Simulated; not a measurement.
## Simulated STM of W(110)-(2x1)-Pb surface alloy

Aim: Tersoff-Hamann images and vacuum spectra of W(110)-(2x1)-Pb surface alloy.

Method: plane-wave DFT, PBE-D3(BJ), built-in PAW, in the first sound run; inputs show where later runs differ.

## 1. The starting structure

The cell holds 8 atoms: 7 W and 1 Pb. Cell: a = 5.473 Å, b = 2.737 Å, c = 24.003 Å, α = 90.0°, β = 90.0°, γ = 70.5°. Vacuum lies along c.

## 2. Relaxation

The structure is relaxed first, because levels and dipoles at a surface follow the positions of the outer atoms.

Contents of input.yaml:

```yaml
crystal:
  lattice:
    - [5.4732805519, 0.0, 0.0]
    - [0.9122134253, 2.5801291957, 0.0]
    - [0.0, 0.0, 24.0033722856]
  atoms:
    - { symbol: W, position: [0.0, 0.0, 0.354116909] }
    - { symbol: W, position: [0.5, 0.0, 0.354116909] }
    - { symbol: W, position: [0.25, 0.5, 0.4472062217] }
    - { symbol: W, position: [0.75, 0.5, 0.4472062217] }
    - { symbol: W, position: [0.0, 0.0, 0.5402955344] }
    - { symbol: W, position: [0.5, 0.0, 0.5402955344] }
    - { symbol: W, position: [0.25, 0.5, 0.6333848471] }
    - { symbol: Pb, position: [0.75, 0.5, 0.645883091] }
kpoints:
  mp_grid: { grid: [6, 11, 1] }
hamiltonian:
  xc: pbe
  dispersion: d3bj
scf:
  occupations: { method: fermi_dirac, width: 0.1 }
  convergence: { dr2_threshold: 1.0e-08 }
efield:
  axis: 3
  dipole_correction: true
  ramp_position: 0.97
  ramp_width: 0.06
relax:
  f_tol: 0.015
  max_steps: 90
  constraints: [{ sites: [0, 1, 2, 3] }]
output:
  write_potential: true
  write_density: true
  volumetric_format: npy
```

The run is started by

```bash
$ dft run input.yaml --threads 4 --pin off --max-ram 6144MiB --backend cpu --events-out ev --progress --plain --runs-dir out
```

Numbers of over 12 decimals in the logs are rounded to 6 here.

What it wrote:

```text
Engine: dft, x86_64-unknown-linux-gnu
Pseudopotentials: kind: paw
Pseudopotential: W, paw, valence charge 14, recommended cutoff 420 eV (normal), W.paw
Pseudopotential: Pb, paw, valence charge 14, recommended cutoff 420 eV (normal), Pb.paw
Functional definition: PBE
  parameter kappa = 0.804
  parameter beta = 0.066725
  exchange = pbe_x(kappa = kappa, mu = beta*pi^2/3)
  correlation = pbe_c(beta = beta)
Crystal: 8 atoms, lattice volume = 338.970 Å³
Basis set: ecut = 420 eV, 6657 PW (Γ), exchange–correlation on 80×40×324 points (8 copies of the dense FFT grid, shifted against one another)
Bands: 68, of which v1, the nominal top of the filled ones, is band 56 counted from 1 (55 counted from 0)
Symmetry: 2 space group operations
Space group: P2 (ITA 3), of the structure as read, at distance tolerance 7.0e-5 Å
k-points: 34 of 66
Non-local potential: W, projectors of the file, l = 0: 3, l = 1: 2, l = 2: 2, l = 3: 1
Non-local potential: Pb, projectors of the file, l = 0: 2, l = 1: 2, l = 2: 2, l = 3: 2
PAW form: soft (Blöchl's): semilocal exchange-correlation on the pseudo side does not see the compensation charge
PAW one-centre angular grid: W, 590 points (default); XC on 64 Gauss nodes
PAW one-centre angular grid: Pb, 590 points (default); XC on 64 Gauss nodes
Initial density: superposition of atomic densities (neutral atoms: chi_scale 0, normalization atom), corrected by the library's trained network
Initial wavefunctions: pseudopotential atomic-orbital guess
Functional: x = pbe(κ = 0.804, μ = 0.219515), c = pbe(β = 0.066725)
SCF iter   1: F=—  HF=-84598.036160 eV  |F-HF|=—  |Δ(HF+E_count)|=         —  Δρ=7.29e-3  dr2=1.46e0  ethr=1.77e-3  p=0.078 e·Å  D=4.16e-2 V/Å  ΔV_dip=-1.00 eV  dr2_dipole=4.83e-2  V_vac-E_F(+/−)=4.01/5.01 eV  ⟨swp⟩=9.0  Hψ=11946  notcnv=0
efield: sawtooth ramp at fractional position 0.9700 (set: `efield.ramp_position`, or a place that a band, a saddle search or an elastic batch's reference lends), width 0.0600; the density the first Hamiltonian is built on has a dipole p = 0.078 e·Å; the dipole correction subtracts the counter field D = 4.16e-2 V/Å, which shifts the + side's vacuum level by -1.00 eV against the − side's; the planar-averaged density in the ramp window peaks in size at 3.0e-5 e/Å³
preconditioner: auto → LDOS  [metal: Δε(μ)=0.009 eV  Ē_g=7.492 eV  σ=0.100 eV  W_gap=0.02  n_scr=46 (ndim 8)  ℏωp=15.1 eV  f_vac=0.544  D(μ)=6.09/eV (n_scr^D=34)  β→1.0]
SCF iter   2: F=—  HF=-84597.973226 eV  |F-HF|=—  |Δ(HF+E_count)|=   6.29e-2  Δρ=2.94e-3  dr2=1.11e-1  ethr=1.30e-3  p=0.070 e·Å  D=3.72e-2 V/Å  ΔV_dip=-0.89 eV  dr2_dipole=1.85e-5  V_vac-E_F(+/−)=4.02/4.91 eV  ⟨swp⟩=2.4  Hψ=3005  notcnv=0
SCF iter   3: F=—  HF=-84597.965992 eV  |F-HF|=—  |Δ(HF+E_count)|=   7.23e-3  Δρ=3.53e-4  dr2=1.58e-3  ethr=9.89e-5  p=0.070 e·Å  D=3.76e-2 V/Å  ΔV_dip=-0.90 eV  dr2_dipole=2.25e-4  V_vac-E_F(+/−)=4.01/4.91 eV  ⟨swp⟩=2.1  Hψ=2989  notcnv=0
SCF iter   4: F=—  HF=-84597.966349 eV  |F-HF|=—  |Δ(HF+E_count)|=   3.57e-4  Δρ=1.50e-4  dr2=2.48e-4  ethr=1.41e-6  p=0.071 e·Å  D=3.77e-2 V/Å  ΔV_dip=-0.91 eV  dr2_dipole=3.13e-5  V_vac-E_F(+/−)=4.01/4.91 eV  ⟨swp⟩=3.3  Hψ=4709  notcnv=0
SCF iter   5: F=—  HF=-84597.966334 eV  |F-HF|=—  |Δ(HF+E_count)|=   1.48e-5  Δρ=5.96e-5  dr2=2.98e-5  ethr=2.22e-7  p=0.071 e·Å  D=3.78e-2 V/Å  ΔV_dip=-0.91 eV  dr2_dipole=4.62e-6  V_vac-E_F(+/−)=4.00/4.91 eV  ⟨swp⟩=2.4  Hψ=3853  notcnv=0
SCF iter   6: F=—  HF=-84597.966349 eV  |F-HF|=—  |Δ(HF+E_count)|=   1.50e-5  Δρ=1.67e-5  dr2=2.67e-6  ethr=2.66e-8  p=0.071 e·Å  D=3.79e-2 V/Å  ΔV_dip=-0.91 eV  dr2_dipole=1.72e-7  V_vac-E_F(+/−)=4.00/4.91 eV  ⟨swp⟩=3.3  Hψ=4701  notcnv=0
SCF iter   7: F=—  HF=-84597.966383 eV  |F-HF|=—  |Δ(HF+E_count)|=   3.37e-5  Δρ=6.10e-6  dr2=3.13e-7  ethr=2.39e-9  p=0.071 e·Å  D=3.79e-2 V/Å  ΔV_dip=-0.91 eV  dr2_dipole=1.15e-8  V_vac-E_F(+/−)=4.00/4.91 eV  ⟨swp⟩=2.3  Hψ=3448  notcnv=0
SCF iter   8: F=—  HF=-84597.966383 eV  |F-HF|=—  |Δ(HF+E_count)|=   2.75e-7  Δρ=2.83e-6  dr2=6.94e-8  ethr=2.79e-10  p=0.071 e·Å  D=3.80e-2 V/Å  ΔV_dip=-0.91 eV  dr2_dipole=1.67e-9  V_vac-E_F(+/−)=4.00/4.91 eV  ⟨swp⟩=2.9  Hψ=4564  notcnv=0
SCF iter   9: F=-84597.966383 eV  HF=-84597.966383 eV  |F-HF|=9.07e-9  |Δ(HF+E_count)|=   6.71e-9  Δρ=1.02e-6  dr2=7.32e-9  ethr=8.93e-12  p=0.071 e·Å  D=3.80e-2 V/Å  ΔV_dip=-0.91 eV  dr2_dipole=5.05e-10  V_vac-E_F(+/−)=4.00/4.91 eV  ⟨swp⟩=9.5  Hψ=19449  notcnv=0
SCF 1 converged in 9 iterations: F = -84597.966383 eV  dr2 = 7.32e-9
  greatest PAW one-centre occupation: 1.000 electrons in one spin orbital (limit 2), on the W atom at site 1 (counted from 0), in its partial waves of l = 0
relax step   1: F+E_penalty+E_count = -84597.96638324 eV  Δ(F+E_penalty+E_count) = +0.000e0 eV  max|allowed force component| = 1.791e0 eV/Å  Δτ_max = 0.0000 Å  (9 SCF iters, accepted)
Initial density: handed on by an earlier stage of this run
Initial wavefunctions: those handed on with the density
iter 1 solved again at ethr=3.49e-4 eV; its pass at ethr=3.10e-3 eV (dr2=3.90e-1 eV) is discarded
SCF iter   1: F=—  HF=-84598.383444 eV  |F-HF|=—  |Δ(HF+E_count)|=         —  Δρ=7.62e-3  dr2=4.01e-1  ethr=3.49e-4  p=0.071 e·Å  D=3.80e-2 V/Å  ΔV_dip=-0.91 eV  dr2_dipole=4.06e-5  V_vac-E_F(+/−)=4.03/4.94 eV  ⟨swp⟩=1.4  Hψ=10174  notcnv=0
efield: sawtooth ramp at fractional position 0.9700 (set: `efield.ramp_position`, or a place that a band, a saddle search or an elastic batch's reference lends), width 0.0600; the density the first Hamiltonian is built on has a dipole p = 0.071 e·Å; the dipole correction subtracts the counter field D = 3.80e-2 V/Å, which shifts the + side's vacuum level by -0.91 eV against the − side's; the planar-averaged density in the ramp window peaks in size at 1.2e-6 e/Å³
preconditioner: auto → LDOS  [metal: Δε(μ)=0.020 eV  Ē_g=7.503 eV  σ=0.100 eV  W_gap=0.05  n_scr=46 (ndim 8)  ℏωp=15.1 eV  f_vac=0.543  D(μ)=5.34/eV (n_scr^D=30)  β→1.0]
SCF iter   2: F=—  HF=-84598.370011 eV  |F-HF|=—  |Δ(HF+E_count)|=   1.34e-2  Δρ=3.53e-3  dr2=1.49e-1  ethr=3.49e-4  p=0.091 e·Å  D=4.87e-2 V/Å  ΔV_dip=-1.17 eV  dr2_dipole=3.61e-4  V_vac-E_F(+/−)=3.74/4.91 eV  ⟨swp⟩=3.0  Hψ=3837  notcnv=0
SCF iter   3: F=—  HF=-84598.345884 eV  |F-HF|=—  |Δ(HF+E_count)|=   2.41e-2  Δρ=1.08e-3  dr2=1.15e-2  ethr=1.33e-4  p=0.086 e·Å  D=4.62e-2 V/Å  ΔV_dip=-1.11 eV  dr2_dipole=2.28e-5  V_vac-E_F(+/−)=3.80/4.91 eV  ⟨swp⟩=2.3  Hψ=4009  notcnv=0
[...]
SCF iter   4: F=—  HF=-84598.398587 eV  |F-HF|=—  |Δ(HF+E_count)|=   8.16e-4  Δρ=1.19e-4  dr2=1.42e-4  ethr=3.73e-6  p=0.094 e·Å  D=5.02e-2 V/Å  ΔV_dip=-1.21 eV  dr2_dipole=2.80e-6  V_vac-E_F(+/−)=3.70/4.91 eV  ⟨swp⟩=2.8  Hψ=3986  notcnv=0
SCF iter   5: F=—  HF=-84598.398587 eV  |F-HF|=—  |Δ(HF+E_count)|=   8.29e-8  Δρ=3.60e-5  dr2=1.02e-5  ethr=1.27e-7  p=0.094 e·Å  D=5.04e-2 V/Å  ΔV_dip=-1.21 eV  dr2_dipole=5.35e-7  V_vac-E_F(+/−)=3.70/4.91 eV  ⟨swp⟩=2.2  Hψ=3821  notcnv=0
SCF iter   6: F=—  HF=-84598.398593 eV  |F-HF|=—  |Δ(HF+E_count)|=   6.10e-6  Δρ=1.23e-5  dr2=8.40e-7  ethr=9.09e-9  p=0.095 e·Å  D=5.05e-2 V/Å  ΔV_dip=-1.21 eV  dr2_dipole=4.62e-9  V_vac-E_F(+/−)=3.69/4.91 eV  ⟨swp⟩=3.2  Hψ=4545  notcnv=0
SCF iter   7: F=—  HF=-84598.398631 eV  |F-HF|=—  |Δ(HF+E_count)|=   3.84e-5  Δρ=3.77e-6  dr2=8.63e-8  ethr=7.50e-10  p=0.095 e·Å  D=5.05e-2 V/Å  ΔV_dip=-1.21 eV  dr2_dipole=7.73e-10  V_vac-E_F(+/−)=3.69/4.91 eV  ⟨swp⟩=2.4  Hψ=3679  notcnv=0
SCF iter   8: F=-84598.398631 eV  HF=-84598.398631 eV  |F-HF|=6.13e-9  |Δ(HF+E_count)|=   4.14e-8  Δρ=1.03e-6  dr2=5.57e-9  ethr=8.93e-12  p=0.095 e·Å  D=5.05e-2 V/Å  ΔV_dip=-1.21 eV  dr2_dipole=3.74e-10  V_vac-E_F(+/−)=3.69/4.91 eV  ⟨swp⟩=12.1  Hψ=18652  notcnv=0
SCF 3 converged in 8 iterations: F = -84598.398631 eV  dr2 = 5.57e-9
relax step   3: F+E_penalty+E_count = -84598.39863143 eV  Δ(F+E_penalty+E_count) = -5.509e-2 eV  max|allowed force component| = 1.763e-1 eV/Å  Δτ_max = 0.1949 Å  (8 SCF iters, accepted)
[...]
relax step   4: F+E_penalty+E_count = -84598.40034996 eV  Δ(F+E_penalty+E_count) = -1.719e-3 eV  max|allowed force component| = 3.415e-2 eV/Å  Δτ_max = 0.0128 Å  (7 SCF iters, accepted)
[...]
relax step   5: F+E_penalty+E_count = -84598.40040691 eV  Δ(F+E_penalty+E_count) = -5.695e-5 eV  max|allowed force component| = 2.494e-2 eV/Å  Δτ_max = 0.0041 Å  (6 SCF iters, accepted)
SCF iter   1: F=—  HF=-84598.400427 eV  |F-HF|=—  |Δ(HF+E_count)|=         —  Δρ=1.17e-4  dr2=9.90e-5  ethr=4.42e-7  p=0.095 e·Å  D=5.07e-2 V/Å  ΔV_dip=-1.22 eV  dr2_dipole=6.51e-8  V_vac-E_F(+/−)=3.69/4.91 eV  ⟨swp⟩=3.0  Hψ=4289  notcnv=0
efield: sawtooth ramp at fractional position 0.9700 (set: `efield.ramp_position`, or a place that a band, a saddle search or an elastic batch's reference lends), width 0.0600; the density the first Hamiltonian is built on has a dipole p = 0.095 e·Å; the dipole correction subtracts the counter field D = 5.07e-2 V/Å, which shifts the + side's vacuum level by -1.22 eV against the − side's; the planar-averaged density in the ramp window peaks in size at 7.2e-7 e/Å³
preconditioner: auto → LDOS  [metal: Δε(μ)=0.011 eV  Ē_g=7.448 eV  σ=0.100 eV  W_gap=0.03  n_scr=46 (ndim 8)  ℏωp=15.1 eV  f_vac=0.537  D(μ)=5.31/eV (n_scr^D=30)  β→1.0]
SCF iter   2: F=—  HF=-84598.400421 eV  |F-HF|=—  |Δ(HF+E_count)|=   6.60e-6  Δρ=5.50e-5  dr2=3.75e-5  ethr=8.84e-8  p=0.095 e·Å  D=5.06e-2 V/Å  ΔV_dip=-1.22 eV  dr2_dipole=1.05e-7  V_vac-E_F(+/−)=3.69/4.91 eV  ⟨swp⟩=2.2  Hψ=3796  notcnv=0
SCF iter   3: F=—  HF=-84598.400419 eV  |F-HF|=—  |Δ(HF+E_count)|=   1.71e-6  Δρ=1.47e-5  dr2=2.37e-6  ethr=3.35e-8  p=0.095 e·Å  D=5.07e-2 V/Å  ΔV_dip=-1.22 eV  dr2_dipole=5.33e-8  V_vac-E_F(+/−)=3.69/4.91 eV  ⟨swp⟩=2.6  Hψ=3826  notcnv=0
SCF iter   4: F=—  HF=-84598.400458 eV  |F-HF|=—  |Δ(HF+E_count)|=   3.85e-5  Δρ=3.24e-6  dr2=6.92e-8  ethr=2.12e-9  p=0.095 e·Å  D=5.07e-2 V/Å  ΔV_dip=-1.22 eV  dr2_dipole=3.89e-12  V_vac-E_F(+/−)=3.69/4.91 eV  ⟨swp⟩=2.7  Hψ=3898  notcnv=0
SCF iter   5: F=-84598.400458 eV  HF=-84598.400458 eV  |F-HF|=1.04e-8  |Δ(HF+E_count)|=   4.63e-8  Δρ=9.68e-7  dr2=4.34e-9  ethr=8.93e-12  p=0.095 e·Å  D=5.07e-2 V/Å  ΔV_dip=-1.22 eV  dr2_dipole=1.41e-10  V_vac-E_F(+/−)=3.69/4.91 eV  ⟨swp⟩=11.9  Hψ=18467  notcnv=0
SCF 6 converged in 5 iterations: F = -84598.400458 eV  dr2 = 4.34e-9
relax step   6: F+E_penalty+E_count = -84598.40045772 eV  Δ(F+E_penalty+E_count) = -5.081e-5 eV  max|allowed force component| = 7.938e-3 eV/Å  Δτ_max = 0.0021 Å  (5 SCF iters, accepted)
NSCF: frozen V_eff on 34 k-points
the band table was solved once a step of the walk had ended and its energy, with any forces and stress, was formed, with the checks that follow a solve (10576 applications of the Hamiltonian). They found nothing against the state; the energy, forces and stress were not computed again (output.eigenvalues in the input reference)
WARN: The output density's exchange-correlation potential varies sharply where the density is thin. Do not read a vacuum level from v_tot or v_xc, or from such a field of the output density. On a cell that repeats whose density bears no net charge and no dipole along the vacuum's axis use v_es (v_loc + v_h of the components); under efield.dipole_correction with no amplitude use v_es + v_field, which holds any externa [...]
SCF converged after 5 iterations
Free energy (F): -84598.400458 eV
Harris-Foulkes:  -84598.400458 eV  (|F-HF|=1.04e-8)
Internal energy: -84598.224710 eV  (E = F + TS)
E sigma→0 (E₀):  -84598.312584 eV
Entropy (-TS):   -0.175748 eV (-21.969 meV/atom)
Fermi energy:    5.874038 eV
Dipole field:    D = 0.050714 V/Å  (p = 0.095000 e·Å, saw-weighted, corrected)
Work function:   Φ+ = 3.6893 eV   Φ− = 4.9066 eV
Levels:          The Fermi level and band energies are counted from a zero that moves with the ramp; work functions are not
--- Per-component energies (eV) ---
  E_band       = -2298.048206
  E_kinetic    = 3435.104578
  E_local      = -129003.129126  (includes V_loc(G=0)·N_el)
  E_nonlocal   = 359.219651
  E_hartree    = 62961.198233
  E_xc         = -2083.560002
  E_vxc        = -1796.678081  (∫ρ·V_xc dr)
  E_paw        = -70346.875582  (= ΣΔE_a)
  E_vpaw       = -1215.424696  (= ΣTr[D̂ρ^β])
  E_aug_tail   = -0.000361  (compensation charges beyond the density's cutoff)
  E_efield     = 0.002409  (sawtooth field / dipole correction)
  E_vefield    = 0.460963  (∫n·V_field dr)
  E_ewald      = 50083.762629
  E_disp       = -3.947138  (pairwise vdW)
  E_smearing   = -0.175748  (= −TS)
  E_closure    = 0.000000  (closes the sum)
  Σ components = -84598.400458   (vs F -84598.400458, Δ=0.00e0)
--- Forces (eV/Å), atoms counted from 1 ---
  atom   1  W     -0.03905622     0.14553192     0.54010579
  atom   2  W      0.03905622    -0.14553192     0.54010579
  atom   3  W     -0.00000000    -0.00000000    -0.26841130
  atom   4  W     -0.00000000    -0.00000000    -0.81206083
  atom   5  W     -0.00793826    -0.00031700     0.00118300
  atom   6  W      0.00793826     0.00031700     0.00118300
  atom   7  W     -0.00000000    -0.00000000    -0.00106763
  atom   8  Pb     0.00000000     0.00000000    -0.00108718
  max |Σ_I F_I| component: 4.94e-5 eV/Å
--- Band table (eV; the first three rows and the last of 34) ---
  k-point 0: bands = [... 52 lower, 4.7750, 5.1851, 5.7280, 5.9778, 6.3655, 7.3737, 7.4483, 7.5395, ... 8 higher]
  k-point 1: bands = [... 52 lower, 4.7767, 4.8682, 5.5717, 5.6688, 5.9883, 6.6126, 7.0868, 7.3522, ... 8 higher]
  k-point 2: bands = [... 52 lower, 4.3855, 4.8327, 4.8518, 5.0525, 5.8174, 6.4202, 6.4773, 6.8698, ... 8 higher]
  k-point 33: bands = [... 52 lower, 5.0045, 5.1162, 5.2024, 5.7964, 6.2382, 6.3516, 6.5179, 7.0758, ... 8 higher]
--- Relaxed structure (6 steps of the walk, 6 accepted, 0 SCFs on fresh bases) ---
  F+E_penalty+E_count = -84598.40045772 eV   max|allowed force component| = 7.938e-3 eV/Å
  atoms:
    - { symbol: W, position: [0.0, 0.0, 0.354117] }
    - { symbol: W, position: [0.5, 0.0, 0.354117] }
    - { symbol: W, position: [0.25, 0.5, 0.447206] }
    - { symbol: W, position: [0.750000, 0.5, 0.447206] }
    - { symbol: W, position: [-0.00414327, -0.00318341, 0.540836] }
    - { symbol: W, position: [0.504143, 0.00318341, 0.540836] }
    - { symbol: W, position: [0.25, 0.5, 0.627014] }
    - { symbol: Pb, position: [0.750000, 0.5, 0.661902] }
```

Wall time 73 s (4 threads of AMD EPYC 9R14 (Zen 4), shared host); peak memory 1.1 GiB; 4.8 min of CPU time.

The steps of the relaxation:

| step | energy less that of the first step (eV) | largest force component (eV/Å) |
| --- | --- | --- |
| 1 | 0.0000 | 1.7909 |
| 2 | -0.3772 | 0.5766 |
| 3 | -0.4322 | 0.1763 |
| 4 | -0.4340 | 0.0341 |
| 5 | -0.4340 | 0.0249 |
| 6 | -0.4341 | 0.0079 |

Forces are held to the 2 operations that the run works with; a distortion that breaks them can't arise in this run.

The atoms that moved most (Å):

| atom | dx | dy | dz | length |
| --- | --- | --- | --- | --- |
| Pb8 | 0.000 | 0.000 | 0.385 | 0.385 |
| W7 | 0.000 | 0.000 | -0.153 | 0.153 |
| W6 | 0.026 | 0.008 | 0.013 | 0.030 |
| W5 | -0.026 | -0.008 | 0.013 | 0.030 |

Numbers from this step:

- energy at zero smearing: -84598.3126 eV
- work function, upper face: 3.689 eV
- work function, lower face: 4.907 eV
- dipole along the normal: 0.09500 e·Å
- step between the vacuum levels: -1.217 eV

The relaxation took 6 steps and lowered the energy by 0.43 eV; the largest force on the free atoms ends at 0.0079 eV/Å.

The work function of the upper face is 3.69 eV.

(Part 1 of 4 ends here.)

[Logs are printed without paths, hosts, clocks, repeated set-up lines and the standing remarks that a program may print on its own settings, such as how far it seeks lower states.]

[Hosts, paths, dates, database ids (printed as entryN), source tags and the programs' standing remarks are cut or masked in the printed files.]
